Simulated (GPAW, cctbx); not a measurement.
# Bonding in (GaAs)3(GaP)3 as X-rays see it

Question: by how much does bonding change the X-ray structure factors of (GaAs)3(GaP)3, and what does a routine refinement make of it?

The cell is a (GaAs)3(GaP)3 superlattice along [001] of the zinc-blende type, started at the mean lattice constant and relaxed freely, with no substrate. All numbers below are calculated.

## Step 1: Relax the structure

The density hangs on the geometry, so cell and atoms are relaxed first, with the symmetry held. The cutoff is set higher than for the density because stress converges slowly with plane waves.

Settings: GPAW 26.7.0, PBE, 570 eV, 6×6×2 k-points (along the axes of the calculation cell), Fermi–Dirac width 0.05 eV, BFGS to 0.03 eV/Å.

```text
cell
1.0
     3.981011178    0.000000000    0.000000000
     0.000000000    3.981011178    0.000000000
     0.000000000    0.000000000   16.890000000
Ga As P
6 3 3
Direct
0.500000000 0.000000000 0.750000000
0.000000000 0.500000000 0.916666667
0.500000000 0.000000000 0.083333333
0.000000000 0.500000000 0.250000000
0.500000000 0.000000000 0.416666667
0.000000000 0.500000000 0.583333333
0.000000000 0.000000000 0.833333333
0.500000000 0.500000000 0.000000000
0.000000000 0.000000000 0.166666667
0.500000000 0.500000000 0.333333333
0.000000000 0.000000000 0.500000000
0.500000000 0.500000000 0.666666667
```

```console
$ OMP_NUM_THREADS=1 mpirun -n 4 gpaw python run.py > gpaw.log
```

```text
BFGS:    0      -51.756081        0.730823
BFGS:    1      -51.771137        0.600681
BFGS:    2      -51.816330        0.341610
BFGS:    3      -51.825407        0.337043
...
BFGS:    7      -51.885762        0.100553
BFGS:    8      -51.887032        0.054441
BFGS:    9      -51.887341        0.026601
cell  4.0024 4.0024 16.9620  90.00 90.00 90.00
volume 271.713 A^3, largest force 0.024 eV/A, largest stress 0.19 GPa
```

After 9 steps the volume has changed by +1.5 % and the energy by -0.131 eV; the largest stress left is 0.19 GPa. It took 9.1 min on 4 cores of Arm Neoverse N1 (shared host), peak memory 1.5 GiB.

Relaxed structure: P-4m2 (no. 115), a = 4.0024 Å, b = 4.0024 Å, c = 16.9620 Å, α = 90.00°, β = 90.00°, γ = 90.00°.

```csv
atom,mult.,x,y,z
As1,2,0,0,0.8274
As2,1,1/2,1/2,0
Ga1,2,1/2,0,0.7413
Ga2,2,0,1/2,0.9136
Ga3,2,1/2,0,0.4197
P1,2,1/2,1/2,0.3392
P2,1,0,0,1/2
```

## Step 2: The all-electron density

X-rays see the whole electron density, so the PAW density is rebuilt with its core regions. Subtracting spherical free atoms from the same code cancels the cores and leaves the deformation density Δρ, the part due to bonding.

Settings: PBE, 450 eV, 6×6×2 k-points (along the axes of the calculation cell), Fermi–Dirac width 0.05 eV; primitive cell of 12 atoms.

```console
$ OMP_NUM_THREADS=1 mpirun -n 4 gpaw python run.py > gpaw.log
```

```text
|iter:   1|       0s |  -52.646218 | -0.46 |       |
|iter:   2|       3s |  -52.501359 | -2.20 | -0.86 |
|iter:   3|       5s |  -52.148153 | -1.77 | -0.90 |
...
|iter:   9|      21s |  -51.883424c| -5.75 | -3.21 |
|iter:  10|      24s |  -51.883417c| -6.54 | -3.83 |
|iter:  11|      26s |  -51.883417c| -7.90c| -4.27c|
```

```text
grid (40, 40, 168)  electrons 330.000  moved by bonding 2.846 e
deformation density beyond 0.5 A of the nuclei: max 0.148, min -0.078 e/A^3
atom        x       y       z   Voronoi charge  moment
As1    0.0000  0.0000  0.8274     -0.146       0.00
As2    0.5000  0.5000  0.0000     -0.143       0.00
As3    0.0000  0.0000  0.1726     -0.146       0.00
Ga4    0.5000  0.0000  0.7413      0.167       0.00
Ga5    0.0000  0.5000  0.9136      0.144       0.00
Ga6    0.5000  0.0000  0.0864      0.144       0.00
Ga7    0.0000  0.5000  0.2587      0.167       0.00
Ga8    0.5000  0.0000  0.4197      0.191       0.00
Ga9    0.0000  0.5000  0.5803      0.191       0.00
P 10   0.5000  0.5000  0.3392     -0.189       0.00
P 11   0.0000  0.0000  0.5000     -0.192       0.00
P 12   0.5000  0.5000  0.6608     -0.189       0.00
mean inner potential of superposed free atoms 14.299 V
total magnetic moment 0.000 muB
```

Deformation density in a plane through the shortest contact of the Ga atom at the origin, in 0.01 e/Å³ (clipped at ±99); x from -1.6 to 4.0 Å, y from 2.4 down to -2.4 Å:

```text
  9   .   .   .  -5  -2  -1  -1  -1  -1  -1  -1  -1  -1  -1  -1
  8   .   .  -3  -3  -1  -1  -1  -1  -1  -1  -1  -1  -1  -1  -1
  3   0   6  10   7   2  -1  -1  -1  -1  -1  -1  -1  -1  -1  -1
  1   4  11  14   9   2  -1  -1  -1  -1  -2   0   1   1  -1  -1
  0   2   5   4  -1  -4  -3   1   2  -1  -5  -2   1   1   0  -1
 -1  -2  -3  -5   .  -3  -4   5  10   3  -6   .  -3  -2  -1  -1
 -2  -3  -5  -2   .   .  -5   8  15   8   .   .  -7  -5  -2  -1
 -2  -3  -5  -5   .  -2  -4   5  10   4  -3   .   1   1   0  -1
 -1  -1  -2  -4  -5  -5  -3   1   3   2   3  10  13   8   2  -1
 -1  -1  -1  -1  -3  -3  -3  -1   0   1   5  11  11   5   0  -1
 -1  -1  -1  -1  -2  -2  -2  -1  -1   0   1   2  -2  -5  -6  -2
 -1  -1  -1  -1  -1  -2  -2  -1  -2  -2  -3  -5  -2   .   .  -3
 -1  -1  -1  -1  -1  -1  -1  -1  -2  -2  -4  -6   .   .   .  -3
```

Atoms in or within 0.15 Å of the plane: Ga (3.3, -2.2), Ga (0.0, 0.0), P (2.4, 0.0), P (-0.9, 2.2) Å. Dots mark points within about 0.45 Å of a nucleus; large values next to them are atomic features.

P gains most (-0.19 e) and Ga loses most (+0.17 e), in averages over each element's sites, as electronegativity suggests. Such charges fall far short of formal ones, since overlapping free atoms already put density on their neighbours. Along the shortest contact from the Ga atom at the map's origin, Ga–P at 2.42 Å, Δρ is +0.13 e/Å³ at the midpoint and highest, +0.15, 1.39 Å from Ga (points within 0.5 Å of a nucleus left out): a bond charge, the mark of covalency, pulled towards P. At the midpoints of other shortest contacts it is +0.12 (As–Ga, 2.48 Å) e/Å³. Point values carry grid noise of about 0.01 e/Å³. The run needed 11 iterations, 40 s.

## Step 3: Structure factors

The Fourier components of Δρ, added to those of the free atoms, give the static X-ray structure factors; the Mott–Bethe relation turns them into the Fourier components V of the potential that fast electrons feel.

```text
static structure factors of the conventional cell: F in electrons, V (Mott-Bethe) in volts
   h  k  l      d  |F| table  |F| free   |F| DFT   change   |V| free  |V| DFT  change %
   0  0  1 16.9620    28.256    28.264    28.263   -0.000     0.318    0.320      0.7
   0  0  2  8.4810     1.876     1.875     1.875   -0.000     0.023    0.024      1.5
   0  0  3  5.6540    14.337    14.324    14.330    0.006     0.183    0.179     -1.9
   0  0  4  4.2405     3.612     3.609     3.613    0.004     0.048    0.047     -2.4
   1  0  0  4.0024    17.028    17.020    16.997   -0.023     0.265    0.271      2.4
   1  0  1  3.8954     1.126     1.126     1.124   -0.002     0.018    0.019        -
   1  0  2  3.6196    39.692    39.690    39.692    0.002     0.756    0.755     -0.1
   0  0  5  3.3924    26.275    26.267    26.352    0.085     0.399    0.383     -4.1
   1  0  3  3.2667   198.393   198.569   199.406    0.838     6.426    6.261     -2.6
   1  0  4  2.9107    27.337    27.330    27.207   -0.123     0.440    0.448      1.7
   1  1  0  2.8301    40.447    40.330    39.697   -0.633     0.226    0.311     37.9
   0  0  6  2.8270    38.876    38.760    38.153   -0.607     0.197    0.279     41.5
   1  1  1  2.7915    33.810    33.806    33.710   -0.096     0.484    0.497      2.6
   1  1  2  2.6846     2.213     2.212     2.206   -0.006     0.033    0.033      2.2
```

The largest X-ray change is +0.84 e on 103, 0.4 % of |F|. For electrons V goes as (Z − F)/g², so a change of F counts against Z − F, which is small at low angle and wherever the atoms' terms cancel: |V| of 006 moves by +41.5 % (0.20 to 0.28 V) against -1.6 % in |F|. The last three rows still change by up to 0.61 e; the table stops while the angles are still low. The tabulated Hartree–Fock atoms differ from the free DFT atoms by up to 0.18 e, so the choice of reference atom matters too.

## Step 4: What a spherical-atom refinement makes of it

Routine crystallography fits spherical atoms. To see the bias, intensities are simulated from tabulated atoms plus the DFT change ΔF, so that bonding alone can misfit (12450 reflections of the full sphere, merged to the counts below, to 0.45 Å, 0.5 % proportional noise plus counting noise, assumed isotropic U as listed, Δρ smeared by the mean U) and refined with cctbx over different ranges.

| range | data | R1 | GooF | U As1 (true 0.0063) | U As2 (true 0.0063) | U Ga1 (true 0.0065) | U Ga2 (true 0.0065) | largest shift (Å) | Δρ max, min (e/Å³) |
| --- | --- | --- | --- | --- | --- | --- | --- | --- | --- |
| all data | 1829 | 0.0094 | 0.96 | 0.0063 | 0.0063 | 0.0065 | 0.0065 | 0.0003 | 0.36, -0.31 |
| low resolution, d > 0.84 | 322 | 0.0065 | 1.07 | 0.0062 | 0.0061 | 0.0063 | 0.0064 | 0.0002 | 0.14, -0.17 |
| high order, d < 0.75 | 1391 | 0.0114 | 0.94 | 0.0063 | 0.0063 | 0.0065 | 0.0065 | 0.0005 | 0.34, -0.38 |
| occupancies free, d > 0.7 | 530 | 0.0067 | 1.02 | 0.0063 | 0.0063 | 0.0064 | 0.0064 | 0.0005 | 0.18, -0.20 |

With all data GooF is 0.96, so at this noise the bonding hardly shows; the top residual peak lies 0.58 Å from P and 2.15 Å from Ga. No U is off by more than 3 s.u. at low resolution. With As1 held at 1 and the scale free, the other occupancies refine to As2 1.000(0.002), Ga1 0.998(0.002), Ga2 0.997(0.002) and Ga3 0.998(0.002), within three s.u. of full.

## Step 5: Answer

Bonding moves 2.85 e in the primitive cell of (GaAs)3(GaP)3 and changes the structure factors of the conventional cell in the table above by at most 0.84 e (103, 0.4 %), and among reflections above 2 % of the strongest by up to 1.6 % (110). The shortest bond, Ga–P, has Δρ = +0.13 e/Å³ at its midpoint, a covalent bond charge. With all data GooF is 0.96, so at this noise the bonding hardly shows. Limits: static density, frozen cores, no spin–orbit coupling.

[Outputs are excerpts: Python notices, other lines and further rows are left out; steps that failed or that the build refused (PBEsol, TPSS) are not shown.]

[Logs are printed without paths, hosts, clocks, repeated set-up lines and the standing remarks that a program may print on its own settings, such as how far it seeks lower states.]
